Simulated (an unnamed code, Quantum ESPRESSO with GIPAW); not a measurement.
# From 11B NMR to local structure in B14MgO22

The model is a borate glass of 37 atoms, B14MgO22, relaxed by DFT. Its 11B parameters were calculated by GIPAW (PBE, shifts against BF3·OEt2), field gradients by PAW.

Simulated spectrum: 11B fast MAS, 23.5 T (321.1 MHz), central transition to second order, lines broadened by 1.2 ppm; rigid lattice, with dipolar and J couplings and satellite transitions left out.

δ (ppm), intensity and a bar:
```
     22.1       0.00 
     21.3       0.00 
     20.4       0.00 
     19.6       0.00 
     18.8       0.00 
     17.9       0.01 
     17.1       0.03 #
     16.3       0.12 ####
     15.4       0.17 #####
     14.6       0.27 ########
     13.8       0.37 ###########
     13.0       0.65 ####################
     12.1       0.83 #########################
     11.3       1.00 ##############################
     10.5       0.90 ###########################
      9.6       0.80 ########################
      8.8       0.56 #################
      8.0       0.42 #############
      7.1       0.22 #######
      6.3       0.07 ##
      5.5       0.02 #
      4.7       0.01 
      3.8       0.01 
      3.0       0.00 
      2.2       0.00 
      1.3       0.00 
      0.5       0.01 
     -0.3       0.07 ##
     -1.1       0.29 #########
     -1.2       0.30 #########
     -2.0       0.10 ###
     -2.8       0.01 
     -3.6       0.00 
     -4.5       0.00 
     -5.3       0.00 
     -6.1       0.00 
     -6.9       0.00
```

Well-separated maxima, weaker and overlapping ones left out (ppm: height): 11.3: 1.00, -1.2: 0.30.

```
line  δ_iso (ppm)  span on the shift scale (ppm)  |C_Q| (MHz)   η_Q
   1         17.0                           18.3         2.73  0.22
   2         15.2                           19.1         2.54  0.24
   3         13.9                           74.6         2.21  0.76
   4         13.7                           15.3         2.52  0.14
   5         13.6                           11.6         2.52  0.10
   6         13.1                           24.0         2.66  0.12
   7         12.3                           18.6         2.62  0.13
   8         12.2                           10.1         2.65  0.12
   9         12.0                           10.5         2.37  0.19
  10         11.5                           48.0         2.18  0.34
  11         10.4                           10.3         2.37  0.09
  12         10.1                           20.7         2.24  0.22
  13          8.7                           22.9         2.09  0.38
  14         -1.1                           11.3         0.65  0.49
```

**Question.** What surrounds the B atoms behind each line?

In the model: B[3]: lines 1, 2, 3, 4, 5, 6, 7, 8, 9, 10, 11, 12, 13; B[4]: line 14. The classes stand apart in shift or in quadrupolar coupling.

```
atom  surroundings   further  mean bond (Å)  bridge angle (°)  δ_iso (ppm)
 B10          B[3]  next 3 B          1.380               121         17.0
  B8          B[3]  next 3 B          1.370               129         15.2
  B3          B[3]  next 2 B          1.383               130         13.9
  B1          B[3]  next 3 B          1.371               132         13.7
 B14          B[3]  next 3 B          1.369               127         13.6
  B9          B[3]  next 3 B          1.385               130         13.1
  B6          B[3]  next 3 B          1.371               133         12.3
  B5          B[3]  next 3 B          1.375               132         12.2
 B11          B[3]  next 3 B          1.372               135         12.0
 B12          B[3]  next 3 B          1.395               136         11.5
  B2          B[3]  next 3 B          1.375               141         10.4
 B13          B[3]  next 3 B          1.374               141         10.1
  B4          B[3]  next 3 B          1.371               139          8.7
  B7          B[4]  next 4 B          1.493               136         -1.1
```

Higher coordination shields B: the mean shift drops by 14 ppm for each further neighbour, judged on single atoms in some classes. Planar BO3 has the far larger coupling (P_Q 2.5 against 0.7 MHz), which broadens its line and pulls it towards the narrow BO4 line, the more so the weaker the magnet. Over the 13 sites of class B[3], δ_iso falls with the mean bridging angle, by 0.36 ppm for each degree (correlation -0.92). A cell this small, quenched at 20 K/ps, samples local units but gives no reliable shares of them. Strain and the lack of motion tend to raise the couplings of tetrahedral and modifier sites above measured ones. The k mesh (2×2×2, shifted) is coarse and was not converged for this cell. The reference line of 11B has a scatter of 0.19 ppm.

Measured cost of this study's runs, whether or not they are used above (PBE, MgB14O22, 37 atoms, k-mesh 2×2×2), on shared hosts:

| program | run | cutoff | hardware | wall time |
| --- | --- | --- | --- | --- |
| unnamed code | SCF and fields at the nuclei | 420 eV | 4 threads of Arm Neoverse V1 | 14 s |

Each time is that of one step. Some steps read the files of earlier runs, which need not all be listed here.

[Logs are printed without paths, hosts, clocks, repeated set-up lines and the standing remarks that a program may print on its own settings, such as how far it seeks lower states.]

[Hosts, paths, dates, database ids (printed as entryN), source tags and the programs' standing remarks are cut or masked in the printed files.]

[Where a shifted k mesh is named, it is that of the shielding runs; field gradients and relaxations by the unnamed code can have run on the unshifted mesh.]

[This study's Quantum ESPRESSO runs used a patched development version (8.0dev).]
